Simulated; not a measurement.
# Gap series from Pd(100) / 4.0 Å vacuum / Pd(100), part 2 of 2

Wanted: the decay constant and apparent barrier from a series of gaps about Pd(100) / 4.0 Å vacuum / Pd(100).

unnamed code; plane-wave DFT, PBE, PAW files; density and current solved under bias between two reservoirs (Landauer), atoms on ideal sites; PAW set soft_1.

So far. Step 2 (Gap of 4.0 Å): I/V at 0.4 V is 0.2686 G0 per cell.

**3. The sweep at 5.5 Å, gap 5.5 A, plane to plane**

The electrodes are moved to 5.5 Å; the physical settings stay.

The cell differs from the one that the last finished run ended in (c 64.678 → 66.178 Å).

Contents of input.yaml:

```yaml
crystal:
  lattice:
    - [2.7505039575, 0.0, 0.0]
    - [0.0, 2.7505039575, 0.0]
    - [0.0, 0.0, 66.1776]
  atoms:
    - { symbol: Pd, position: [0.0, 0.0, 0.1057759725] }
    - { symbol: Pd, position: [0.5, 0.5, 0.135165071] }
    - { symbol: Pd, position: [0.0, 0.0, 0.1645541694] }
    - { symbol: Pd, position: [0.5, 0.5, 0.1939432678] }
    - { symbol: Pd, position: [0.0, 0.0, 0.2233323662] }
    - { symbol: Pd, position: [0.5, 0.5, 0.2527214647] }
    - { symbol: Pd, position: [0.0, 0.0, 0.2821105631] }
    - { symbol: Pd, position: [0.5, 0.5, 0.3114996615] }
    - { symbol: Pd, position: [0.0, 0.0, 0.3408887599] }
    - { symbol: Pd, position: [0.5, 0.5, 0.3702778584] }
    - { symbol: Pd, position: [0.0, 0.0, 0.3996669568] }
    - { symbol: Pd, position: [0.5, 0.5, 0.4290560552] }
    - { symbol: Pd, position: [0.0, 0.0, 0.4584451536] }
    - { symbol: Pd, position: [0.0, 0.0, 0.5415548464] }
    - { symbol: Pd, position: [0.5, 0.5, 0.5709439448] }
    - { symbol: Pd, position: [0.0, 0.0, 0.6003330432] }
    - { symbol: Pd, position: [0.5, 0.5, 0.6297221416] }
    - { symbol: Pd, position: [0.0, 0.0, 0.6591112401] }
    - { symbol: Pd, position: [0.5, 0.5, 0.6885003385] }
    - { symbol: Pd, position: [0.0, 0.0, 0.7178894369] }
    - { symbol: Pd, position: [0.5, 0.5, 0.7472785353] }
    - { symbol: Pd, position: [0.0, 0.0, 0.7766676338] }
    - { symbol: Pd, position: [0.5, 0.5, 0.8060567322] }
    - { symbol: Pd, position: [0.0, 0.0, 0.8354458306] }
    - { symbol: Pd, position: [0.5, 0.5, 0.864834929] }
    - { symbol: Pd, position: [0.0, 0.0, 0.8942240275] }
kpoints:
  mp_grid: { grid: [7, 7, 1] }
hamiltonian:
  xc: pbe
  pseudopotentials: { kind: paw, paw: { folder: soft_1 } }
scf:
  occupations: { method: fermi_dirac, width: 0.1 }
  max_iter: 80
output:
  current_voltage:
    leads: [[5, 7], [18, 20]]
    bias: [0.4, 0.8]
    kmesh: [16, 16]
    de: 0.036
    electrode_ends: [12, 13]
  write_potential: true
  write_density: true
  volumetric_format: npy
```

The run is started by

```bash
$ dft run input.yaml --threads 4 --pin off --max-ram 15360MiB --backend cpu --events-out ev --progress --plain --runs-dir out
```

Numbers of over 12 decimals in the logs are rounded to 6 here.

The log of the run:

```text
[...]
Crystal: 26 atoms, lattice volume = 500.652 Å³
Basis set: ecut = 420 eV, 9977 PW (Γ)
Bands: 281, of which v1, the nominal top of the filled ones, is band 234 counted from 1 (233 counted from 0)
Symmetry: 16 space group operations
[...]
k-points: 10 of 49
[...]
SCF iter   1: F=—  HF=-181317.492858 eV  |F-HF|=—  |Δ(HF+E_count)|=         —  Δρ=1.37e-1  dr2=1.60e2  ethr=3.10e-3  ⟨swp⟩=5.7  Hψ=10964  notcnv=0  defer=121
[...]
SCF iter  14: F=-181293.476235 eV  HF=-181293.476235 eV  |F-HF|=5.95e-8  |Δ(HF+E_count)|=   2.33e-9  Δρ=1.58e-6  dr2=6.19e-8  ethr=2.14e-11  ⟨swp⟩=11.9  Hψ=10707  notcnv=0
SCF 1 converged in 14 iterations: F = -181293.476235 eV  dr2 = 6.19e-8
[...]
bias +0 V, iteration  1: dr2 3.14e-1 eV, mean Fermi level 13.8926 eV
bias +0 V, iteration  2: dr2 1.13e-2 eV, mean Fermi level 13.8899 eV
bias +0 V, iteration  3: dr2 6.58e-3 eV, mean Fermi level 13.8928 eV
bias +0 V, iteration  4: dr2 8.11e-4 eV, mean Fermi level 13.8915 eV
bias +0 V, iteration  5: dr2 2.10e-4 eV, mean Fermi level 13.8921 eV
bias +0 V, iteration  6: dr2 1.49e-5 eV, mean Fermi level 13.8921 eV
bias +0 V, iteration  7: dr2 4.73e-6 eV, mean Fermi level 13.8920 eV
bias +0 V, iteration  8: dr2 8.97e-7 eV, mean Fermi level 13.8920 eV
bias +0 V, iteration  9: dr2 1.40e-7 eV, mean Fermi level 13.8920 eV
bias +0 V, iteration 10: dr2 2.13e-8 eV, mean Fermi level 13.8920 eV
bias +0.4 V, iteration  1: dr2 1.89e3 eV, mean Fermi level 13.9386 eV
bias +0.4 V, iteration  2: dr2 4.10e2 eV, mean Fermi level 13.8916 eV
bias +0.4 V, iteration  3: dr2 2.56e0 eV, mean Fermi level 13.8985 eV
bias +0.4 V, iteration  4: dr2 8.25e-1 eV, mean Fermi level 13.8922 eV
bias +0.4 V, iteration  5: dr2 4.19e-2 eV, mean Fermi level 13.8918 eV
bias +0.4 V, iteration  6: dr2 7.65e-3 eV, mean Fermi level 13.8917 eV
bias +0.4 V, iteration  7: dr2 3.15e-4 eV, mean Fermi level 13.8918 eV
bias +0.4 V, iteration  8: dr2 3.05e-4 eV, mean Fermi level 13.8918 eV
bias +0.4 V, iteration  9: dr2 4.58e-6 eV, mean Fermi level 13.8918 eV
bias +0.4 V, iteration 10: dr2 2.58e-6 eV, mean Fermi level 13.8918 eV
bias +0.4 V, iteration 11: dr2 9.61e-6 eV, mean Fermi level 13.8918 eV
bias +0.4 V, iteration 12: dr2 7.16e-7 eV, mean Fermi level 13.8918 eV
bias +0.4 V, iteration 13: dr2 3.85e-8 eV, mean Fermi level 13.8918 eV
bias +0.8 V, iteration  1: dr2 2.28e-3 eV, mean Fermi level 13.8917 eV
bias +0.8 V, iteration  2: dr2 1.08e-2 eV, mean Fermi level 13.8918 eV
bias +0.8 V, iteration  3: dr2 1.45e-3 eV, mean Fermi level 13.8916 eV
bias +0.8 V, iteration  4: dr2 4.88e-4 eV, mean Fermi level 13.8917 eV
bias +0.8 V, iteration  5: dr2 7.58e-5 eV, mean Fermi level 13.8917 eV
bias +0.8 V, iteration  6: dr2 2.14e-5 eV, mean Fermi level 13.8917 eV
bias +0.8 V, iteration  7: dr2 2.55e-5 eV, mean Fermi level 13.8917 eV
bias +0.8 V, iteration  8: dr2 1.04e-6 eV, mean Fermi level 13.8917 eV
bias +0.8 V, iteration  9: dr2 4.87e-7 eV, mean Fermi level 13.8917 eV
bias +0.8 V, iteration 10: dr2 3.41e-7 eV, mean Fermi level 13.8917 eV
bias +0.8 V, iteration 11: dr2 4.26e-7 eV, mean Fermi level 13.8917 eV
bias +0.8 V, iteration 12: dr2 2.31e-7 eV, mean Fermi level 13.8917 eV
bias +0.8 V, iteration 13: dr2 1.30e-7 eV, mean Fermi level 13.8917 eV
bias +0.8 V, iteration 14: dr2 1.59e-8 eV, mean Fermi level 13.8917 eV
transmission: 189 of 1890 steps passed
transmission: 378 of 1890 steps passed
[...]
transmission: 1890 of 1890 steps passed
[...]
SCF converged after 14 iterations
Free energy (F): -181293.476235 eV
[...]
Internal energy: -181291.811256 eV  (E = F + TS)
E sigma→0 (E₀):  -181292.643745 eV
Entropy (-TS):   -1.664980 eV (-64.038 meV/atom)
Fermi energy:    13.888490 eV
[...]
--- Band table (eV; the first three rows and the last of 10) ---
  k-point 0: bands = [... 230 lower, 13.5460, 13.5460, 13.6634, 13.6634, 13.7523, 13.7523, 13.8027, 13.8027, ... 43 higher]
  k-point 1: bands = [... 230 lower, 13.3275, 13.3275, 13.4860, 13.4860, 13.5619, 13.5619, 13.6528, 13.6529, ... 43 higher]
  k-point 2: bands = [... 230 lower, 13.4779, 13.4780, 13.6226, 13.6226, 13.6744, 13.6745, 13.7535, 13.7535, ... 43 higher]
  k-point 9: bands = [... 230 lower, 14.2312, 14.2312, 14.2410, 14.2410, 16.3289, 16.3303, 16.8823, 16.8864, ... 43 higher]
--- Current–voltage curve ---
[...]
electrodes : end at 30.34 and 35.84 Å
  density    : 316 bands, filled at a thermal energy of 1.000e-1 eV; current at 300 K
[...]
At 0 V the conductance is 1.8326e-6 S, 2.4224e13 S/m².
```

Wall time 18 min (4 threads of Intel Xeon Platinum 8259CL at 2.50GHz (Skylake/Cascade Lake), shared host); peak memory 4.4 GiB; 53 min of CPU time.

Numbers from this step:

```
free energy                               : -181293.4762 eV
energy at zero smearing                   : -181292.6437 eV
Fermi energy                              : 13.89 eV
conductance at 0 V                        : 2.42e13 S/m²
conductance at 0 V per cell               : 0.02365 G₀
current at 0.4 V                          : 7.20e-7 A
voltage drop at 0.4 V                     : 0.3978 V
current at 0.8 V                          : 1.54e-6 A
voltage drop at 0.8 V                     : 0.7948 V
I/V at the lowest positive bias, per cell : 0.02325 G₀
```

Cell area 7.565 Å². The current through one cell, I by bias:

```csv
bias (V),"current through one cell, I (μA)"
0.000,0
0.400,0.720
0.800,1.54
```

Curves for up to five of the biases; the window between the two Fermi levels is ±V/2. Transmission per spin, zone mean against energy, zero at the mean Fermi level; read off at these points:

```csv
energy (eV),0 V,0.4 V,0.8 V
-0.684,-,-,0.0260
-0.612,-,-,0.0203
-0.540,-,-,0.0269
-0.504,-,-,0.0223
-0.432,-,0.0237,0.0259
-0.360,-,0.0314,0.0246
-0.288,0.0289,0.0245,0.0270
-0.216,0.0238,0.0232,0.0238
-0.180,0.0345,0.0248,0.0247
-0.108,0.0244,0.0236,0.0238
-0.036,0.0260,0.0224,0.0264
0.000,0.0227,0.0249,0.0248
0.036,0.0227,0.0291,0.0252
0.108,0.0220,0.0224,0.0224
0.180,0.0224,0.0218,0.0224
0.216,0.0221,0.0227,0.0271
0.288,0.0224,0.0223,0.0238
0.360,-,0.0269,0.0254
0.432,-,0.0222,0.0247
0.504,-,-,0.0250
0.540,-,-,0.0244
0.612,-,-,0.0259
0.684,-,-,0.0267
```

Table of open channels of the leads at 0 V, zone mean by energy, zero at the Fermi level:

```csv
energy (eV),channels left,channels right
-0.288,2.36,2.36
-0.252,2.42,2.42
-0.216,2.27,2.27
-0.180,2.31,2.31
-0.144,2.27,2.27
-0.108,2.06,2.06
-0.072,1.95,1.95
-0.036,1.60,1.60
0.000,1.44,1.44
0.036,1.21,1.21
0.072,1.04,1.04
0.108,1.04,1.04
0.144,0.957,0.957
0.180,1.02,1.02
0.216,0.863,0.863
0.252,0.785,0.785
0.288,0.676,0.676
```

Table of Hartree potential energy less that at 0 V, planar mean by z:

```csv
z (Å),0.4 V (eV),0.8 V (eV)
0.0,0.0012,0.00109
2.5,0.0928,0.184
5.0,0.180,0.359
7.5,0.199,0.399
10.0,0.200,0.400
12.5,0.199,0.399
15.0,0.199,0.399
17.5,0.199,0.397
20.0,0.198,0.396
22.5,0.199,0.398
25.0,0.199,0.397
27.5,0.199,0.396
30.0,0.198,0.395
32.5,0.0844,0.170
35.0,-0.199,-0.396
37.5,-0.199,-0.397
40.0,-0.200,-0.399
42.5,-0.199,-0.397
45.0,-0.200,-0.399
47.5,-0.200,-0.399
50.0,-0.199,-0.398
52.5,-0.200,-0.399
55.0,-0.200,-0.400
57.5,-0.200,-0.400
60.0,-0.200,-0.401
62.5,-0.133,-0.268
65.0,-0.0419,-0.0850
```

I/V at 0.4 V is 0.02325 G0 per cell, against 0.2686 at 4 Å.

By hand for the two widest gaps: β = ln(0.269/0.0232) / (5.5 − 4) Å = 1.63 Å⁻¹, and ħ²β²/8m = 0.9525 eV Å² × β² = 2.53 eV.

**4. Differences of the sweep at 4.0 Å**

This step: plane-wave DFT, PBE, PAW files; density and current solved under bias between two reservoirs (Landauer), differences of the sweep; PAW set soft_1.

dI/dV by differences against bias:

```csv
bias (V),dI/dV by differences (G0 a cell)
0.200,0.269
0.600,0.280
```

**5. Differences of the sweep at 5.5 Å**

Table of dI/dV by differences by bias:

```csv
bias (V),dI/dV by differences (G0 a cell)
0.200,0.0232
0.600,0.0263
```

**6. Fit against the gap**

This step: plane-wave DFT, PBE, PAW files; density and current solved under bias between two reservoirs (Landauer), atoms on ideal sites; fit of ln against the gap; PAW set soft_1.

Table of conductance at 0 V by gap:

```csv
gap (Å),conductance at 0 V (S/m²)
4.000,3.0e14
5.500,2.4e13
```

Current at 0.8 V against gap:

```csv
gap (Å),current at 0.8 V (μA)
4.000,17.0
5.500,1.54
```

**7. Results**

- I/V at 0.4 V, gap 4 Å: 0.2686 G0 per cell
- I/V at 0.4 V, gap 5.5 Å: 0.02325 G0 per cell
- decay constant β between the two widest gaps: 1.63 Å⁻¹
- apparent barrier ħ²β²/8m from the widest gaps: 2.53 eV

What this shows: Between the two widest gaps the current (at 0.4 V) falls by a factor of 5.1 per ångström (β = 1.6 Å⁻¹), an apparent barrier of 2.5 eV. The gaps are counted from plane to plane of nuclei. An apparent barrier under the work function is expected while the two surface potentials overlap. At 0.8 V the share of the bias that falls between the cuts in the two leads rises from 92 % at 4 Å to 99.4 % at 5.5 Å. On every other k-point the current at 5.5 Å differs by up to 5.7 % (at 0.4 V), a sign, though no proof, that the mesh serves.

[Logs are printed without paths, hosts, clocks, repeated set-up lines and the standing remarks that a program may print on its own settings, such as how far it seeks lower states.]

[Hosts, paths, dates, database ids (printed as entryN), source tags and the programs' standing remarks are cut or masked in the printed files.]
